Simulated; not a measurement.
# Au-Zn stack of (111) layers: lattice stability ahead of a resistivity run, part 2 of 3

The plan: relax Au-Zn stack of (111) layers, check its phonons, and, if the lattice is stable, compute its Eliashberg function and ρ(T).

DFT PBEsol, scalar-relativistic, plane waves, PAW.

So far: Set-up; Relaxing cell and atoms.

## Step 3: Relaxing tightly for phonons

Phonons are second derivatives about the minimum, so the remaining forces must be small: the thresholds are tightened.

input.yaml

```yaml
crystal:
  lattice:
    - [2.7103871154, 0.0, 0.0]
    - [-1.3551935577, 2.347264096, 0.0]
    - [0.0, 0.0, 28.3331198725]
  atoms:
    - { symbol: Au, position: [0.0, 0.0, 0.1914905493] }
    - { symbol: Zn, position: [0.3333333333, 0.6666666667, 0.2767445078] }
  periodic: [true, true, false]
kpoints:
  mp_grid: { grid: [12, 12, 1] }
hamiltonian:
  xc: pbesol
scf:
  occupations: { method: methfessel_paxton, width: 0.2 }
output:
  forces: true
  stress: true
  eigenvalues: true
  write_density: true
  write_potential: true
  elf: true
  volumetric_format: npy
relax:
  adjacent_minimum: "off"
  f_tol: 0.001
  max_steps: 60
  cell: { stress_2d_tol: 0.002 }
```

Launch:

```sh
$ dft run input.yaml --threads 4 --pin off --max-ram 16384MiB --backend cpu --events-out ev --progress --plain --runs-dir out
```

Numbers of over 12 decimals in the logs are rounded to 6 here.

The log of the run:

```text
[the first part of the log is left out]
  E_vxc        = -326.851433  (∫ρ·V_xc dr)
  E_paw        = -11354.523020  (= ΣΔE_a)
  E_vpaw       = -756.612558  (= ΣTr[D̂ρ^β])
  E_aug_tail   = 0.001013  (compensation charges beyond the density's cutoff)
  E_ewald      = 34925.560613
  E_core_change = 1.106834  (= ΣΔE_core)
  E_smearing   = 0.000541  (= −TS)
  E_closure    = -0.000000  (closes the sum)
  Σ components = -16287.489418   (vs F -16287.489418, Δ=0.00e0)
--- Forces (eV/Å), atoms counted from 1 ---
  atom   1  Au     0.00000000     0.00000000    -0.00008212
  atom   2  Zn     0.00000000     0.00000000     0.00008211
  max |Σ_I F_I| component: 9.42e-9 eV/Å
--- 2D stress c σ (N/m, compression-positive) ---
        0.001932      -0.000000       0.000000
        0.000000       0.001932       0.000000
        0.000000       0.000000       0.000000
  P = ½ c Tr σ = 0.0019 N/m
--- Band table (eV; the first three rows and the last of 19) ---
[...]
° read free of the cell's end (the report's vacuum.weakly_bound_levels)
--- Relaxed structure (4 steps of the walk, 4 accepted, 1 SCFs on fresh bases) ---
[...]
cell:  # Å, volume = 180.1687 Å³
    - [2.709737, 0, 0]
    - [-1.354868, 2.346701, 0]
    - [0, 0, 28.3331198725]
  atoms:
    - { symbol: Au, position: [0, -3.700743415524894e-17, 0.191464] }
    - { symbol: Zn, position: [0.333333, 0.666667, 0.276771] }
```

It took 13 s on 4 threads of Arm Neoverse V1, shared host; peak memory 0.49 GiB.

Little changed from the start: no atom moved by 0.005 Å and no cell edge by 0.1 %.

Electrostatic potential energy in the ca plane at fractional y = 0.667, with atoms of Zn within 0.2 Å of it. With pseudopotentials it is smooth inside the atoms' cores, unlike the true potential.

Values in eV, 5 rows by 16 columns, each cell a mean:
```
  0   0   0   0  -6 -31  -8  -5  -5  -1   0   0   0   0   0   0
  0   0   0   0  -4 -21  -7 -13 -11  -2  -1   0   0   0   0   0
  0   0   0   0  -2  -6  -5 -29 -27  -3  -1   0   0   0   0   0
  0   0   0   0  -1  -5  -5 -31 -29  -3  -1   0   0   0   0   0
  0   0   0   0  -3 -15  -6 -19 -17  -2  -1   0   0   0   0   0
```
Columns run along c (16.0 Å, from fractional 0.00 to 0.56 of the cell; values clipped at the 3rd and 97th percentile), rows up along a (2.7 Å). Atoms in or near the plane, at fractional coordinates: Zn at (0.28, 0.33).

Valence density in the ca plane at fractional y = 0.667, with atoms of Zn within 0.2 Å of it. It is the smooth field of the valence electrons, not physical close to the nuclei.

Ten steps, logarithmic in the rise over the least value, from '0' (0 e/Å³) to '9' (23 e/Å³), each cell a mean:
```
00000000000013454211111100000000000000000000
00000000000013454211111100000000000000000000
00000000000012333211222110000000000000000000
00000000000011222111355310000000000000000000
00000000000001111112699520000000000000000000
00000000000001111112699520000000000000000000
00000000000011222112466310000000000000000000
00000000000012333211222110000000000000000000
```
Columns run along c (16.0 Å, from fractional 0.00 to 0.56 of the cell), rows up along a (2.7 Å). Atoms in or near the plane, at fractional coordinates: Zn at (0.28, 0.33).

ELF in the ca plane at fractional y = 0.667, with atoms of Zn within 0.2 Å of it. It is the smooth field of the valence electrons, not physical close to the nuclei.

Ten even steps from '0' (0.00) to '9' (0.43), each cell a mean:
```
00000000012468998654566776420000000000000000
00000000012468998654566776420000000000000000
00000000012457887643444566420000000000000000
00000000012355665543311455521000000000000000
00000000001345555533100245531000000000000000
00000000001345555533100245531000000000000000
00000000012355665543311355521000000000000000
00000000012456787643444556420000000000000000
```
Columns run along c (16.0 Å, from fractional 0.00 to 0.56 of the cell), rows up along a (2.7 Å). Atoms in or near the plane, at fractional coordinates: Zn at (0.28, 0.33).

## Step 4: Phonons by linear response: q 2×2×1, k 6×6×1

Couplings are defined for a stable lattice alone, so phonons come first.

input.yaml

```yaml
crystal:
  lattice:
    - [2.7097367881, 0.0, 0.0]
    - [-1.3548683941, 2.3467008961, 0.0]
    - [0.0, 0.0, 28.3331198725]
  atoms:
    - { symbol: Au, position: [0.0, 0.0, 0.191463642] }
    - { symbol: Zn, position: [0.3333333333, 0.6666666667, 0.2767714151] }
  periodic: [true, true, false]
kpoints:
  mp_grid: { grid: [6, 6, 1] }
hamiltonian:
  xc: pbesol
scf:
  occupations: { method: methfessel_paxton, width: 0.2 }
output:
  eigenvalues: true
phonons:
  method: dfpt
  qmesh: [2, 2, 1]
  temperatures: { t_max: 1000, t_step: 50 }
  qpath:
    path:
      - [0.0, 0.0, 0.0]
      - [0.5, 0.0, 0.0]
      - [0.33333333, 0.33333333, 0.0]
      - [0.0, 0.0, 0.0]
    npoints: 10
```

The log of the run:

```text
[...]
Crystal: 2 atoms, lattice volume = 180.169 Å³
Basis set: ecut = 420 eV, 3545 PW (Γ), exchange–correlation on 40×40×384 points (8 copies of the dense FFT grid, shifted against one another)
Bands: 20, of which v1, the nominal top of the filled ones, is band 16 counted from 1 (15 counted from 0)
Symmetry: 6 space group operations
k-points: 7 of 36 (time reversal used)
[...]
SCF iter   1: F=—  HF=-16287.676838 eV  |F-HF|=—  |Δ(HF+E_count)|=         —  Δρ=2.99e-3  dr2=2.84e-2  ethr=1.77e-3  ⟨swp⟩=12.9  Hψ=1175  notcnv=0
[...]
SCF iter  13: F=-16287.672649 eV  HF=-16287.672649 eV  |F-HF|=2.73e-11  |Δ(HF+E_count)|=  1.09e-11  S|Δr|=    0.00e0  Δρ=1.51e-8  dr2=4.20e-13  ethr=1.00e-12  ⟨swp⟩=15.0  Hψ=1100  notcnv=0
SCF 1 converged in 13 iterations: F = -16287.672649 eV  dr2 = 4.20e-13
[...]
phonons: the bands overlap, so this run is a metal and interpolates without the dipole-dipole term. If the crystal is really an insulator or semiconductor, its LO-TO splitting is missing
NSCF: frozen V_eff on 7 k-points
WARN: eigensolver did not converge (k=2): 1 band(s) unlocked after 2 eigensolves, warm-restarted (20 sweeps on the last) at ethr=1.79e-12 eV (storage-precision floor; scheduled 1.00e-12 eV) (lowest unlocked band 19, counted from 0; max residual 1.11e-5 eV among the unlocked bands, 1.11e-5 eV over every band; other slots of this pass that fall short are told together in one closing line; warning suppressed until the next SCF loop or pass starts)
[...]
DFPT response loops at q = (0, 0, 0) (fractional): preconditioner auto → none (partly filled bands, converged f_vac=0.771); β = 0.50; Broyden in place of MSR1
[...]
SCF converged after 13 iterations
Stability not checked: this state was not tested for a lower state beside it, because cold or Methfessel-Paxton smearing, or corrected tetrahedra, fill the levels in a way that the test cannot read (fill_not_monotonic; see scf.lower_state_search)
Free energy (F): -16287.672649 eV
[...]
Internal energy: -16287.674347 eV  (E = F + TS)
E sigma→0 (E₀):  -16287.673073 eV
Entropy (-TS):   0.001698 eV (0.849 meV/atom)
Fermi energy:    -4.866158 eV
Step filling:    the computed levels leave a gap of 0.7549 eV = 3.8 smearing widths at the electron count; against every level under it full and every level over it empty, smearing changes F+E_penalty+E_count by +0.217 meV and its σ→0 estimate by -0.208 meV
[...]
--- Band table (eV; the first three rows and the last of 7) ---
  k-point 0: bands = [... 12 lower, -9.3823, -8.3479, -7.1520, -7.1520, -5.3383, -0.8953 (-0.8976°), 0.0233, 0.4536]
  k-point 1: bands = [... 12 lower, -8.6738, -8.3730, -7.7344, -7.3116, -3.8339, -0.1444 (-0.1465°), 0.7511, 1.2406]
  k-point 2: bands = [... 12 lower, -8.2100, -7.6191, -6.9805, -6.2167, -1.2204, 0.9182 (0.9183°), 2.1114, 2.9423]
  k-point 6: bands = [... 12 lower, -9.2792, -8.0003, -2.6214, -2.1290, -1.8991, 0.4626, 1.6423, 2.4806]
  ° read free of the cell's end (the report's vacuum.weakly_bound_levels)
--- Phonons (Γ-DFPT): 4 representative perturbations + reference (Σ response iterations 16) ---
  ASR residual: 3.622e-5 → 0.000e0 eV/Å²; symmetrization residual: 2.116e-5 eV/Å²
  ASR residual per site (eV/Å²): 3.62e-5 1.72e-5
  Γ frequencies (cm⁻¹): 0.00 0.00 0.00 40.47 40.47 102.55
--- Phonons (arbitrary-q DFPT): 2 irreducible q on the 2×2×1 mesh ---
  q = [0.0000, 0.0000, 0.0000] (star 1, of the zone-centre solve; hermiticity 2.23e-5, symmetrization 5.46e-11): -0.00 0.00 0.00 40.47 40.47 102.55
  q = [0.0000, -0.5000, 0.0000] (star 3, 6 solved perturbations on 13 of 36 k-point pairs; hermiticity 8.82e-7, symmetrization 1.51e-7): 40.71 92.27 93.70 100.39 179.37 200.99
  sum rule: each row above includes the acoustic sum rule's correction from the zone centre's row sums; it moved no ω² by more than (0.27 cm⁻¹)²
  mesh force constants: q→R imaginary residual 5.41e-18; ASR residual 3.622e-5 → 0.000e0 eV/Å²; symmetrization residual 1.066e-14 eV/Å²
  interpolated dispersion: 31 rows × 6 modes
  density of states and harmonic sums: on the 26×26×1 q-mesh, interpolated from the force constants of a 2×2×1 supercell (no non-analytic term)
  largest difference from the sums on the solved wave vectors: F 1.50e-1 eV, S 2.13e-4 and C_V 6.27e-5 eV/K
  zero-point energy: 0.038741 eV/cell   skipped modes (ω ≤ 0): 5, of them read as no rigid motion or as one in doubt: 2 (1.775e-2 modes/cell left out, lowest -5.24 cm⁻¹)   left out of the sums: 3.70e-3 of the cell's modes: C_V's classical limit lies that fraction below 3 k_B per atom; for a crystal, a wire or a layer, F and S can be off by more, and a phonons.interpolated_qmesh denser along its periods is the remedy for the sampling
```

Run time: 18 s. Hardware: 4 threads; peak memory 0.7 GiB.

Numbers from this step:

- zero point energy: 0.03874 eV/cell
- share of imaginary modes in the plain interpolation between solved wavevectors: 0.0023
- highest frequency, solved or plainly interpolated: 201 cm⁻¹

Solved on the 2×2×1 mesh alone; all other wavevectors are interpolated. The phonon branches at the labelled points (cm⁻¹):

```csv
point,branch 1,branch 2,branch 3,branch 4,branch 5,branch 6
Γ,0,0,0,40,40,103
halfway,32,68,75,95,130,143
M,41,92,94,100,179,201
halfway,39,92,117,128,172,192
K,37,92,150,153,168,169
halfway,34,86,89,97,139,154
Γ,0,0,0,40,40,103
```

The phonon branches as a text plot (rows in cm⁻¹):

```
    197 |                 *********
    188 |               **         ***
    180 |             **  ********    **   *******
    171 |               **        ***   ***       **
    162 |           ****             ****  *******
    154 |                             *******     ****
    145 |         ****               *  *
    137 |                           ****   ****     **
    128 |         **               **        *****    ***
    119 |       **                **                  ***
    111 |       **              ***            *****     **
    102 |*******          ********                **     ********
     94 |     *********************************************
     85 |     **    ****                            **
     76 |         ****                                ***  **
     68 |   **  ****                                  ***  **
     59 |   ******                                       **
     51 | ****                                           *******
     42 |***  **      ****************       *****           ****
     33 | ****    ****                *******     *******  *****
     25 |       **                                       **
     16 | **  **                                           *****
      8 |   **
     -1 |***                                                 ****
         Γ                   M           K                      Γ
```

The modes has structure finer than the step of the table below, so its rows give means over 5 cm⁻¹, whole bins alone (the curve runs from -15.3 to 216 cm⁻¹). Peaks (cm⁻¹: height): Au 38.6: 0.118, 102.7: 0.0265, 181.5: 0.0282; Zn 92.5: 0.156, 164.0: 0.0319.

Phonopy on the run's constants, 21x21x1 mesh, Gaussian sigma 2.0 cm⁻¹. The modes by wavenumber; means over each step; values in 1/cm⁻¹/cell:

```csv
wavenumber (cm⁻¹),Au,Zn
-10,3.3e-4,1.3e-4
-5,0.00158,6.0e-4
0,0.00133,4.7e-4
5,0.00245,8.8e-4
10,0.00261,8.8e-4
15,0.00582,0.00185
20,0.00612,0.00168
25,0.0111,0.00290
30,0.0176,0.00357
35,0.0571,0.00465
40,0.0834,0.00638
45,0.0100,0.00454
50,0.00721,0.00787
55,0.00534,0.00632
60,0.00642,0.00809
65,0.00696,0.00835
70,0.00845,0.0109
75,0.00834,0.0116
80,0.0120,0.0139
85,0.0112,0.0201
90,0.0178,0.0999
95,0.0201,0.0980
100,0.0235,0.0348
105,0.0209,0.0226
110,0.0147,0.0161
115,0.0121,0.0145
120,0.0131,0.0120
125,0.0118,0.0127
130,0.0106,0.0117
135,0.00968,0.0105
140,0.0109,0.0111
145,0.00965,0.00934
150,0.00848,0.0113
155,0.00969,0.0128
160,0.00878,0.0229
165,0.00918,0.0299
170,0.00960,0.0237
175,0.0155,0.0202
180,0.0240,0.00848
185,0.0245,6.3e-4
190,0.0196,2.8e-4
195,0.0180,2.6e-4
200,0.0111,1.6e-4
205,0.00108,1.6e-5
210,3.1e-6,0
```

No LO-TO term; unit eigenvectors of the mass-weighted matrix. Modes at Γ, with each element's share of the kinetic energy:

```csv
mode,frequency (cm⁻¹),symmetry,Au %,Zn %
1,0.0,unnamed,75,25
2,0.0,unnamed,75,25
3,0.0,unnamed,75,25
4,40.5,E,25,75
5,40.5,E,25,75
6,102.6,A1,25,75
```

Displacements in mode 4 (40.5 cm⁻¹), the largest set to 1:
```
Au1 -0.11 -0.33  0.00
Zn2  0.34  1.00  0.00
```

Displacements in mode 6 (102.6 cm⁻¹), the largest set to 1:
```
Au1  0.00  0.00 -0.33
Zn2  0.00  0.00  1.00
```

Among the solved wavevectors the lowest mode, translations apart, is 40.5 cm⁻¹, so these are real on this k mesh.

## Step 5: Electron–phonon run: q 3×3×1, k 9×9×1, scattering 18×18×1

Phonons, couplings and the Boltzmann equation in one run.

Edit input.yaml of step 4 so:

```diff
@@ -10,3 +10,3 @@
 kpoints:
-  mp_grid: { grid: [6, 6, 1] }
+  mp_grid: { grid: [9, 9, 1] }
 hamiltonian:
@@ -19,3 +19,3 @@
   method: dfpt
-  qmesh: [2, 2, 1]
+  qmesh: [3, 3, 1]
   temperatures: { t_max: 1000, t_step: 50 }
@@ -28 +28,4 @@
     npoints: 10
+  electrical_resistivity:
+    mesh: [18, 18, 1]
+    temperatures: [20.0, 50.0, 77.0, 100.0, 150.0, 200.0, 300.0, 400.0, 600.0, 800.0]
```

The log of the run:

```text
[the first part of the log is left out]
  E_hartree    = 39753.932022
  E_xc         = -362.050990
  E_vxc        = -326.731706  (∫ρ·V_xc dr)
  E_paw        = -11354.450669  (= ΣΔE_a)
  E_vpaw       = -756.391860  (= ΣTr[D̂ρ^β])
  E_aug_tail   = 0.001015  (compensation charges beyond the density's cutoff)
  E_ewald      = 34925.560608
  E_core_change = 1.106834  (= ΣΔE_core)
  E_smearing   = -0.004314  (= −TS)
  E_closure    = 0.000000  (closes the sum)
  Σ components = -16287.397098   (vs F -16287.397098, Δ=0.00e0)
--- Band table (eV; the first three rows and the last of 12) ---
  k-point 0: bands = ["-110.5158", "-61.8241", "-61.8241", "-61.7752", "-14.2359", "-12.7988", "-11.7499", "-11.7499", "-11.4362", "-11.3557", "-11.3557", "-9.6514", "-9.6514", "-8.4889", "-7.3729", "-7.3729", "-5.4688", "-0.9570 (-0.9587°)", "-0.0423", "0.4199"]
  k-point 1: bands = ["-110.5133", "-61.8655", "-61.8343", "-61.7702", "-13.8025", "-12.5529", "-11.7892", "-11.6742", "-11.4728", "-11.3687", "-11.2932", "-9.8473", "-9.3290", "-8.3691", "-7.8925", "-7.4480", "-4.6723", "-0.6237 (-0.6254°)", "0.2835", "0.7702"]
  k-point 2: bands = ["-110.5070", "-61.9695", "-61.8602", "-61.7574", "-12.7911", "-12.1909", "-11.7866", "-11.6163", "-11.4777", "-11.4022", "-10.9816", "-9.8579", "-8.9474", "-8.4383", "-7.6335", "-7.5469", "-3.1596", "0.3516 (0.3503°)", "1.2612", "1.8031"]
  k-point 11: bands = ["-110.4919", "-62.0698", "-62.0694", "-61.7266", "-11.8937", "-11.8802", "-11.6968", "-11.6964", "-11.6509", "-9.8394", "-9.7285", "-9.5444", "-9.4987", "-8.1825", "-2.7288", "-2.2078", "-1.9898", "0.2738", "1.4886", "2.2764"]
  ° read free of the cell's end (the report's vacuum.weakly_bound_levels)
--- Phonons (Γ-DFPT): 4 representative perturbations + reference (Σ response iterations 21) ---
  ASR residual: 3.619e-5 → 0.000e0 eV/Å²; symmetrization residual: 1.592e-7 eV/Å²
  ASR residual per site (eV/Å²): 3.62e-5 1.10e-5
  Γ frequencies (cm⁻¹): 0.00 0.00 0.00 30.73 30.73 97.74
--- Phonons (arbitrary-q DFPT): 3 irreducible q on the 3×3×1 mesh ---
  q = [0.0000, 0.0000, 0.0000] (star 1, of the zone-centre solve; hermiticity 1.85e-7, symmetrization 6.01e-11): -0.00 -0.00 0.00 30.73 30.73 97.74
  q = [0.0000, 0.3333, 0.0000] (star 6, 6 solved perturbations on 45 of 81 k-point pairs; hermiticity 3.21e-8, symmetrization 5.03e-10): -39.21 79.46 83.99 84.90 127.18 171.58
  q = [0.3333, 0.3333, 0.0000] (star 2, 4 solved perturbations in 128 linear systems a pass and spin channel, the states on 45 of 81 k-point pairs; hermiticity 2.11e-8, symmetrization 3.02e-9): -54.33 92.82 108.33 115.94 147.59 148.12
  sum rule: each row above includes the acoustic sum rule's correction from the zone centre's row sums; it moved no ω² by more than (0.22 cm⁻¹)²
  mesh force constants: q→R imaginary residual 0.00e0; ASR residual 3.619e-5 → 0.000e0 eV/Å²; symmetrization residual 8.882e-15 eV/Å²
  interpolated dispersion: 31 rows × 6 modes
  density of states and harmonic sums: on the 27×27×1 q-mesh, interpolated from the force constants of a 3×3×1 supercell (no non-analytic term)
  largest difference from the sums on the solved wave vectors: F 4.53e-2 eV, S 6.42e-5 and C_V 1.89e-5 eV/K
  zero-point energy: 0.032831 eV/cell   skipped modes (ω ≤ 0): 77, of them read as no rigid motion or as one in doubt: 74 (9.986e-1 modes/cell left out, lowest -54.33 cm⁻¹)   left out of the sums: 1.67e-1 of the cell's modes: C_V's classical limit lies that fraction below 3 k_B per atom; for a crystal, a wire or a layer, F and S can be off by more, and a phonons.interpolated_qmesh denser along its periods is the remedy for the sampling
Error: electrical resistivity: the mode of lowest frequency at the wavevector [0.3333, 0.3333, 0.0000] is imaginary, -54.33 cm⁻¹ (written negative): the force constants describe an unstable lattice; relax the structure, enlarge phonons.supercell (under dfpt, kpoints.mp_grid), or, with a block electrical_resistivity or superconductivity, name a file of force constants under which the crystal is stable (phonons.electron_phonon_force_constants)
The harmonic force constants that this run solved are whole in <dir>
```

Run time: 54 s. Hardware: 4 threads; peak memory 0.88 GiB.

The run ended with an error.

The program's message: “electrical resistivity: the mode of lowest frequency at the wavevector [0.3333, 0.3333, 0.0000] is imaginary, -54.33 cm⁻¹ (written negative): the force constants describe an unstable lattice; relax th …”

The run stops because a mode is imaginary on the scattering mesh, where no scattering rate is defined; denser k meshes, other smearings and, between solved wavevectors, finer q meshes show whether the instability is real.

(Continued in part 3 of 3.)

[Logs are printed without paths, hosts, clocks, repeated set-up lines and the standing remarks that a program may print on its own settings, such as how far it seeks lower states.]

[Hosts, paths, dates, database ids (printed as entryN), source tags and the programs' standing remarks are cut or masked in the printed files.]
